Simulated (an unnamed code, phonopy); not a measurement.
# BeCd (hypothetical): highest at Gamma without the LO-TO term against volume, fitted and tested on a withheld row

System: BeCd (hypothetical), 1 Be and 1 Cd in the cell, space group Pm-3m. From the study “BeCd (hypothetical, Pm-3m): a volume series of phonon spectra”.

Method: DFT PBE, scalar-relativistic, plane waves, PAW (unnamed code). Settings shared by all rows: cutoff 420 eV. Imaginary modes appear at V/V0 = 0.97, 0.985, 1, 1.015, 1.03 and 1.05, so too few stable volumes remain for a free-energy fit. In a metal soft modes also hang on the k-mesh and the smearing, which were not converged here.

Computed values, one withheld:

```
volume (Å³/atom)  highest at Gamma without the LO-TO term (cm⁻¹)
          14.552                                          283.00
          14.777                                          272.72
          15.002                                          262.68
          15.227                                          252.89
          15.452                                               ?
          15.752                                          231.07
```

**Question.** Choose a law, fit it, and give the withheld highest at Gamma without the LO-TO term (volume = 15.452 Å³/atom).

**Law.** A mode with a constant Grüneisen parameter γ obeys ln ω = const − γ ln V, a straight line in u = ln(V/15.227). In symbols, ln ω = c0 + c1 u, with highest at Gamma without the LO-TO term in cm⁻¹.

**Fit.** Least squares on 5 rows: the means are -0.011266 for u and 5.56008 for ln ω; the sums about the means are Sxx = 0.00369179 and Sxy = -0.00945799. So c1 = Sxy/Sxx = -2.5619 and c0 = 5.56008 − c1 × (-0.011266) = 5.5312.

```
volume (Å³/atom)          u    ln ω  computed      fit  computed − fit
          14.552  -0.045342  5.6454    283.00  283.542          -0.542
          14.777  -0.029998  5.6084    272.72  272.613           0.107
          15.002  -0.014887  5.5709    262.68  262.261           0.419
          15.227          0  5.5330    252.89  252.447           0.443
          15.752   0.033897  5.4427    231.07  231.449          -0.379
```

The slope gives γ = −c1 = 2.56: the frequency falls as the cell expands.

**Prediction.** At volume = 15.452 Å³/atom, u = 0.014668, the fit gives ln ω = 5.4936, so the law predicts 243.136 cm⁻¹. The computed value is 243.35 cm⁻¹, 0.214 above the prediction (0.1 % of it). The row lies between fitted rows, so this is an interpolation.

Measured cost of this study's runs, whether or not they are used above (unnamed code, PBE, BeCd, 2 atoms, cutoff 420 eV), all on 4 threads of Arm Neoverse V1, shared host:

| run | k-mesh | q-mesh | runs | wall time |
| --- | --- | --- | --- | --- |
| SCF | 6×6×6 | – | 1 | 0.88 s |
| cell relaxation | 14×14×14 | – | 1 | 4.5 s |
| cell relaxation | 16×16×16 | – | 1 | 4.7 s |
| SCF | 16×16×16 | – | 8 | 0.9 to 2.2 s each |
| DFPT phonons | 16×16×16 | 4×4×4 | 6 | 6.4 to 6.7 min each |

[Logs are printed without paths, hosts, clocks, repeated set-up lines and the standing remarks that a program may print on its own settings, such as how far it seeks lower states.]

[Hosts, paths, dates, database ids (printed as entryN), source tags and the programs' standing remarks are cut or masked in the printed files.]

[A step with changed settings may run another functional than the one named; its input shows which.]
